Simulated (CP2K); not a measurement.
## NEXAFS of imidazole from linear-response TDDFT

Wanted: line positions and strengths at the C K edge of imidazole.

Method: linear-response TDDFT with core-valence separation, all-electron GAPW, in CP2K 2026.2.

### Step 1. The starting structure

Bond lengths: C1–C2 1.375 Å, C2–N3 1.367 Å, N3–C4 1.366 Å, C1–N5 1.371 Å, C4–N5 1.313 Å, C1–H6 1.082 Å, C2–H7 1.080 Å, N3–H8 1.011 Å, C4–H9 1.082 Å. Angles: C1–C2–N3 105.0°, C1–C2–H7 132.5°, N3–C2–H7 122.5°, C2–C1–N5 110.7°, C2–C1–H6 128.0°, N5–C1–H6 121.3°, C2–N3–C4 107.5°, C2–N3–H8 126.6°, C4–N3–H8 125.9°, N3–C4–N5 111.5°, N3–C4–H9 122.6°, N5–C4–H9 125.9°, C1–N5–C4 105.3°.

### Step 2. Geometry

The start structure is a rough guess, built from the bonding pattern.

The input, run.inp:

```
&GLOBAL
  PROJECT mol
  RUN_TYPE GEO_OPT
  PRINT_LEVEL LOW
&END GLOBAL
&MOTION
  &GEO_OPT
    OPTIMIZER BFGS
    MAX_ITER 60
    MAX_FORCE 6.0E-4
    MAX_DR 6.0E-3
    RMS_DR 3.0E-3
  &END GEO_OPT
&END MOTION
&FORCE_EVAL
  &DFT
    BASIS_SET_FILE_NAME BASIS_MOLOPT_UZH
    POTENTIAL_FILE_NAME POTENTIAL_UZH
    CHARGE 0
    &MGRID
      CUTOFF 320
      REL_CUTOFF 40
    &END MGRID
    &SCF
      EPS_SCF 1.0E-6
      MAX_SCF 60
    &END SCF
    &XC
      &XC_FUNCTIONAL PBE
      &END XC_FUNCTIONAL
    &END XC
  &END DFT
  &SUBSYS
    &CELL
      ABC 11 11 11
      PERIODIC XYZ
    &END CELL
    &TOPOLOGY
      &CENTER_COORDINATES
      &END CENTER_COORDINATES
    &END TOPOLOGY
    &COORD
      C    -0.804800   -0.933100    0.078000
      C    -0.894600    0.410900   -0.197000
      N     0.389600    0.874600   -0.120700
      C     1.191100   -0.186400    0.191700
      N     0.496000   -1.293200    0.318100
      H    -1.605700   -1.660200    0.116300
      H    -1.730500    1.053600   -0.431900
      H     0.697000    1.826100   -0.267100
      H     2.262000   -0.092300    0.312700
    &END COORD
    &KIND C
      BASIS_SET TZV2P-MOLOPT-PBE-GTH-q4
      POTENTIAL GTH-PBE-q4
    &END KIND
    &KIND N
      BASIS_SET TZV2P-MOLOPT-PBE-GTH-q5
      POTENTIAL GTH-PBE-q5
    &END KIND
    &KIND H
      BASIS_SET TZV2P-MOLOPT-PBE-GTH-q1
      POTENTIAL GTH-PBE-q1
    &END KIND
  &END SUBSYS
&END FORCE_EVAL
```

Command:

```
$ OMP_NUM_THREADS=2 cp2k.psmp -i run.inp -o run.out
```

Numbers of over 12 decimals in the logs are rounded to 6 here.

Output:

```text
 [... set-up and first SCF ...]
    17 DIIS/Diag.  0.72E-06    0.8     0.00000074       -39.3203707898 -5.04E-13
  *** SCF run converged in    17 steps ***
  Electronic density on regular grids:        -26.0000000003       -0.0000000003
  Core density on regular grids:               25.9999999984       -0.0000000016
  Total charge density on r-space grids:       -0.0000000019
  Total charge density g-space grids:          -0.0000000019
  Overlap energy of the core charge distribution:               1.93942e-06
[...]
Total charge density on r-space grids:       -0.0000000009
  Total charge density g-space grids:          -0.0000000009
  Overlap energy of the core charge distribution:               1.74306e-06
  Self energy of the core charge distribution:                -95.315386
  Core Hamiltonian energy:                                     29.129490
  Hartree energy:                                              38.564939
  Exchange-correlation energy:                                -11.700184
  Total energy:                                               -39.321139
 ENERGY| Total FORCE_EVAL ( QS ) energy [hartree]            -39.321139
```

Wall time 2.5 min (2 threads of Arm Neoverse V1, shared host); peak memory 0.75 GiB; 4.3 min of CPU time.

The optimisation converged. Bond lengths (Å): C1–C2 1.378, C1–N5 1.382, C2–N3 1.383, N3–C4 1.373, C4–N5 1.324, C–H 1.083 to 1.085, N–H 1.014.

### Step 3. C K edge, PBEh(45%), aug-cc-pVDZ

One atom of each bonding pattern is excited: C1 (bonded to C, N and H), C2 (bonded to C, N and H) and C4 (bonded to 2 N and H).

The input, run.inp:

```
&GLOBAL
  PROJECT mol
  RUN_TYPE ENERGY
  PRINT_LEVEL LOW
&END GLOBAL
&FORCE_EVAL
  &DFT
    BASIS_SET_FILE_NAME EMSL_BASIS_SETS
    POTENTIAL_FILE_NAME POTENTIAL
    AUTO_BASIS RI_XAS MEDIUM
    CHARGE 0
    &MGRID
      CUTOFF 300
      REL_CUTOFF 50
      NGRIDS 5
    &END MGRID
    &QS
      METHOD GAPW
    &END QS
    &POISSON
      PERIODIC NONE
      PSOLVER WAVELET
    &END POISSON
    &SCF
      SCF_GUESS ATOMIC
      EPS_SCF 1.0E-07
      MAX_SCF 60
    &END SCF
    &XC
      &XC_FUNCTIONAL
        &HYB_GGA_XC_PBEH
          _BETA 0.45
        &END HYB_GGA_XC_PBEH
      &END XC_FUNCTIONAL
      &HF
        FRACTION 0.45
        &MEMORY
          MAX_MEMORY 3600
        &END MEMORY
      &END HF
    &END XC
    &XAS_TDP
      &DONOR_STATES
        DEFINE_EXCITED BY_INDEX
        ATOM_LIST 1 2 4
        STATE_TYPES 1s 1s 1s
        N_SEARCH 5
        LOCALIZE
      &END DONOR_STATES
      TAMM_DANCOFF T
      N_EXCITED 30
      GRID C 150 200
      &KERNEL
        RI_REGION 3
        &XC_FUNCTIONAL
          &HYB_GGA_XC_PBEH
            _BETA 0.45
          &END HYB_GGA_XC_PBEH
        &END XC_FUNCTIONAL
        &EXACT_EXCHANGE
          FRACTION 0.45
        &END EXACT_EXCHANGE
      &END KERNEL
    &END XAS_TDP
    &LOCALIZE
    &END LOCALIZE
  &END DFT
  &SUBSYS
    &CELL
      ABC 13 13 13
      PERIODIC NONE
    &END CELL
    &TOPOLOGY
      &CENTER_COORDINATES
      &END CENTER_COORDINATES
    &END TOPOLOGY
    &COORD
      C    -0.813101   -0.936268    0.078256
      C    -0.899683    0.409895   -0.203552
      N     0.398629    0.878971   -0.123239
      C     1.199601   -0.188869    0.197837
      N     0.496066   -1.302797    0.329066
      H    -1.618321   -1.662454    0.118202
      H    -1.733653    1.058655   -0.441641
      H     0.696930    1.836003   -0.276532
      H     2.273532   -0.093137    0.321603
    &END COORD
    &KIND C
      BASIS_SET aug-cc-pVDZ
      POTENTIAL ALL
    &END KIND
    &KIND N
      BASIS_SET aug-cc-pVDZ
      POTENTIAL ALL
    &END KIND
    &KIND H
      BASIS_SET aug-cc-pVDZ
      POTENTIAL ALL
    &END KIND
  &END SUBSYS
&END FORCE_EVAL
```

Output:

```text
[banner, memory and clock lines left out]
 [... set-up lines ...]
 [... banner ...]
 TOTAL NUMBERS AND MAXIMUM NUMBERS
  Total number of            - Atomic kinds:                                   3
                             - Atoms:                                          9
                             - Shell sets:                                    60
                             - Shells:                                        65
                             - Primitive Cartesian functions:                113
                             - Cartesian basis functions:                    161
                             - Spherical basis functions:                    151
  Maximum angular momentum of the orbital basis functions:                     2
 SCF PARAMETERS         Density guess:                                    ATOMIC
                        max_scf:                                              60
                        max_scf_history:                                       0
                        max_diis:                                              4
                        eps_scf:                                        1.00E-07
                        eps_scf_history:                                0.00E+00
                        eps_diis:                                       1.00E-01
                        eps_eigval:                                     1.00E-05
                        level_shift [a.u.]:                             0.000000
                        Mixing method:                           DIRECT_P_MIXING
                        No outer SCF
 Extrapolation method: initial_guess
 Number of electrons:                                                         36
 Number of occupied orbitals:                                                 18
 Number of molecular orbitals:                                                18
 Number of orbital functions:                                                151
 Number of independent orbital functions:                                    151
 SCF WAVEFUNCTION OPTIMIZATION
  Step     Update method      Time    Convergence         Total energy    Change
     1 P_Mix/Diag. 0.40E+00    9.4     0.36491283      -227.6252569578 -2.28E+02
     2 P_Mix/Diag. 0.40E+00    2.7     0.22549345      -226.7878871154  8.37E-01
     3 P_Mix/Diag. 0.40E+00    2.7     0.14278281      -226.4029596021  3.85E-01
     4 P_Mix/Diag. 0.40E+00    2.7     0.09206936      -226.2167158051  1.86E-01
     5 DIIS/Diag.  0.78E-02    2.7     0.08045343      -226.1215821646  9.51E-02
     6 DIIS/Diag.  0.59E-02    2.7     0.00315673      -226.0033654865  1.18E-01
     7 DIIS/Diag.  0.37E-02    2.7     0.00197572      -226.0034062487 -4.08E-05
     8 DIIS/Diag.  0.43E-02    2.7     0.00649036      -226.0034200736 -1.38E-05
     9 DIIS/Diag.  0.10E-02    2.7     0.00093968      -226.0034514591 -3.14E-05
    10 DIIS/Diag.  0.21E-03    2.6     0.00014800      -226.0034530322 -1.57E-06
    11 DIIS/Diag.  0.11E-03    2.6     0.00004206      -226.0034530585 -2.63E-08
    12 DIIS/Diag.  0.38E-04    2.7     0.00002341      -226.0034530678 -9.36E-09
    13 DIIS/Diag.  0.68E-05    2.7     0.00000597      -226.0034530690 -1.15E-09
    14 DIIS/Diag.  0.56E-05    2.7     0.00000309      -226.0034530690 -3.88E-11
    15 DIIS/Diag.  0.25E-05    2.6     0.00000095      -226.0034530691 -2.81E-11
    16 DIIS/Diag.  0.79E-06    2.6     0.00000062      -226.0034530691 -5.49E-12
    17 DIIS/Diag.  0.38E-06    2.6     0.00000017      -226.0034530691 -1.14E-13
    18 DIIS/Diag.  0.21E-06    2.6     0.00000012      -226.0034530691 -1.42E-13
    19 DIIS/Diag.  0.62E-07    2.6     0.00000003      -226.0034530691 -1.42E-13
  *** SCF run converged in    19 steps ***
  Electronic density on regular grids:        -26.6568959179        9.3431040821
  Core density on regular grids:               36.0000000000       -0.0000000000
  Hard and soft densities (Lebedev):         -180.1724282571     -170.8293239193
  Total Rho_soft + Rho1_hard - Rho1_soft      -36.0000002557
  Total charge density (r-space):              -0.0000002557
  Total Rho_soft + Rho0_soft (g-space):        -0.0000003042
  Overlap energy of the core charge distribution:               6.00824e-06
  Self energy of the core charge distribution:               -188.579289
  Core Hamiltonian energy:                                    -34.888713
  Hartree energy:                                              70.892307
  Exchange-correlation energy:                                 -7.160148
  Hartree-Fock Exchange energy:                               -13.565470
  GAPW| Exc from hard and soft atomic rho1:                   -10.588454
  GAPW| local Eh = 1 center integrals:                        -42.113693
  Total energy:                                              -226.003453
  !===========================================================================!
  !                              XAS TDP                                      !
  !    Starting TDDFPT driven X-rays absorption spectroscopy calculations     !
  !===========================================================================!
  # Create and initialize the XAS_TDP environment
 LOCALIZE| The spread relative to a set of orbitals is computed
 LOCALIZE| Orbitals to be localized: Those with index between          1 and        5
 LOCALIZE| Spread defined by the Berry phase operator
 LOCALIZE| Optimal unitary transformation generated by Jacobi algorithm
  XAS_TDP| Reference calculation: Restricted Closed-Shell Kohn-Sham
  XAS_TDP| Tamm-Dancoff Approximation (TDA): On
  XAS_TDP| Transition Dipole Representation: VELOCITY
  XAS_TDP| EPS_PGF_XAS: 1.0E-05 (= EPS_PGF_ORB)
  XAS_TDP| EPS_FILTER: 1.0E-10
  XAS_TDP| Radial Grid(s) Info: Kind,  na,  nr
                                   C, 150, 200
  XAS_TDP| RI Region's Radius:  3.00 Ang
  XAS_TDP| XC Kernel Functional(s) used for the kernel:
 [... set-up lines ...]
  XAS_TDP| Exact Exchange Kernel: Yes
  EXACT_EXCHANGE| Scale: 0.450
  EXACT_EXCHANGE| Potential : Coulomb
  EXACT_EXCHANGE| EPS_SCREENING: 1.0E-08
  XAS_TDP| Overlap matrix occupation:  1.00
  # Localizing core orbitals for better identification
    Spread Functional     sum_in -w_i ln(|z_in|^2)    sum_in w_i(1-|z_in|^2)
                          sum_in w_i(1-|z_in|^2)/n
    Initial Spread (Berry) :                 0.4441132724        0.4436712495
                                             0.0887342499
    Localization by iterative Jacobi rotation
    Localization  for spin   1 converged in      2 iterations
    Spread Functional     sum_in -w_i ln(|z_in|^2)    sum_in w_i(1-|z_in|^2)
                          sum_in w_i(1-|z_in|^2)/n
    Total Spread (Berry) :                   0.4370954582        0.4366692133
                                             0.0873338427
  # Diagonalize localized MOs wrt the KS matrix in the subspace of each excited
    atom for better donor state identification.
  # Assign the relevant subset of the    5  lowest energy MOs to excited atoms
                    Associated    Associated        Distance to   MO spread (Ang^2)
  Spin  MO index    atom index     atom kind    MO center (Ang)   -w_i ln(|z_ij|^2)
     1         3             4             C          8.976E-05           2.757E-02
     1         4             2             C          1.033E-04           2.757E-02
     1         5             1             C          5.333E-05           2.757E-02
  # Integrating the xc kernel on the atomic grids ...
      Excited atom, natoms in RI_REGION:
                 1                    7
                 2                    8
                 4                    7
  # Computing the RI 3-center Coulomb integrals ...
  # Computing the RI 3-center Exchange integrals for batch    1(/   2) of 2 atoms of kind: C
  # Start of calculations for donor state of type 1s for atom   2 of kind C
    The following localized MO(s) have been associated with the donor state(s)
    based on the overlap with the components of a minimal STO basis:
                                             Spin   MO index     overlap(sum)
                                                1          4          0.99102
    The next best overlap for spin 1 is 0.00000 for MO with index    1
    Mulliken population analysis retricted to the associated MO(s) yields:
                                                  Spin  MO index     charge
                                                     1         4      0.991
    Calculations done:
    First singlet XAS excitation energy (eV):                282.713659
  # Start of calculations for donor state of type 1s for atom   4 of kind C
    The following localized MO(s) have been associated with the donor state(s)
    based on the overlap with the components of a minimal STO basis:
                                             Spin   MO index     overlap(sum)
                                                1          3          0.99949
    The next best overlap for spin 1 is 0.00000 for MO with index    1
    Mulliken population analysis retricted to the associated MO(s) yields:
                                                  Spin  MO index     charge
                                                     1         3      1.000
    Calculations done:
    First singlet XAS excitation energy (eV):                282.857197
  # Computing the RI 3-center Exchange integrals for batch    2(/   2) of 1 atoms of kind: C
  # Start of calculations for donor state of type 1s for atom   1 of kind C
    The following localized MO(s) have been associated with the donor state(s)
    based on the overlap with the components of a minimal STO basis:
                                             Spin   MO index     overlap(sum)
                                                1          5          0.99017
    The next best overlap for spin 1 is 0.00000 for MO with index    1
    Mulliken population analysis retricted to the associated MO(s) yields:
                                                  Spin  MO index     charge
                                                     1         5      0.990
    Calculations done:
    First singlet XAS excitation energy (eV):                282.582676
  !===========================================================================!
  !     End of TDDFPT driven X-rays absorption spectroscopy calculations      !
  !===========================================================================!
 ENERGY| Total FORCE_EVAL ( QS ) energy [hartree]           -226.003453
```

The job ended after 72 s (2 threads; peak memory 1.6 GiB; 2 min of CPU time).

151 basis functions. The leading line of an atom is its first one with 35 % of the strongest within 2.5 eV of its lowest line over the strength cut. The first lines with a strength over 0.0015, states within 0.01 eV together:

```tsv
atom	energy (eV)	states	strength, one atom
C1 (bonded to C, N and H)	282.58	1	0.0537
	284.56	1	0.0018
	284.61	1	0.0051
	285.09	1	0.0049
	286.00	1	0.0021
	286.10	1	0.0020
	286.53	1	0.0029
C2 (bonded to C, N and H)	282.71	1	0.0515
	284.56	1	0.0101
	285.45	1	0.0036
	285.71	1	0.0017
	286.40	1	0.0030
	286.47	1	0.0017
	286.64	1	0.0024
C4 (bonded to 2 N and H)	282.86	1	0.0571
	285.34	1	0.0092
	286.24	1	0.0049
	287.08	1	0.0048
	288.28	1	0.0124
	288.66	1	0.0107
	288.93	1	0.0031
```

On this uncorrected scale the thresholds (GW2X ionisation energy less its shift, from the run below) lie at C1 286.3, C2 286.8 and C4 287.5 eV; lines above them are discretised continuum.

Broadened with Gaussians of full width 0.5 eV, alike atoms added (oscillator strength per eV; rows of zeros left out):

```tsv
E (eV)	sum	C1	C2	C4
282.00	0.003	0.002	0.000	0.000
282.25	0.041	0.030	0.009	0.002
282.50	0.178	0.093	0.058	0.026
282.75	0.263	0.074	0.095	0.094
283.00	0.139	0.015	0.039	0.085
283.25	0.025	0.001	0.004	0.020
283.50	0.001	0.000	0.000	0.001
284.00	0.001	0.000	0.001	0.000
284.25	0.010	0.003	0.006	0.000
284.50	0.030	0.012	0.018	0.000
284.75	0.026	0.013	0.013	0.000
285.00	0.019	0.011	0.003	0.005
285.25	0.028	0.007	0.005	0.016
285.50	0.024	0.003	0.009	0.013
285.75	0.014	0.004	0.007	0.003
286.00	0.020	0.010	0.005	0.005
286.25	0.027	0.009	0.008	0.009
286.50	0.025	0.007	0.013	0.005
286.75	0.022	0.004	0.013	0.005
287.00	0.029	0.007	0.011	0.011
287.25	0.045	0.020	0.016	0.009
287.50	0.060	0.024	0.033	0.004
287.75	0.045	0.015	0.027	0.003
288.00	0.037	0.015	0.012	0.011
288.25	0.069	0.032	0.010	0.028
288.50	0.092	0.035	0.025	0.032
288.75	0.080	0.018	0.034	0.028
289.00	0.055	0.011	0.019	0.025
289.25	0.051	0.010	0.011	0.030
289.50	0.055	0.017	0.010	0.029
289.75	0.055	0.016	0.012	0.027
290.00	0.033	0.006	0.010	0.017
290.25	0.017	0.004	0.004	0.009
290.50	0.012	0.005	0.003	0.004
290.75	0.014	0.005	0.004	0.005
291.00	0.017	0.008	0.003	0.005
291.25	0.013	0.008	0.002	0.003
291.50	0.018	0.011	0.003	0.004
291.75	0.019	0.011	0.005	0.004
292.00	0.015	0.009	0.004	0.002
```

(Part 1 of 3 ends here.)

[Banner, clock and machine lines of the logs are left out without a mark of their own.]

[Logs are printed without paths, hosts, clocks, repeated set-up lines and the standing remarks that a program may print on its own settings, such as how far it seeks lower states.]

[Hosts, paths, dates, database ids (printed as entryN), source tags and the programs' standing remarks are cut or masked in the printed files.]
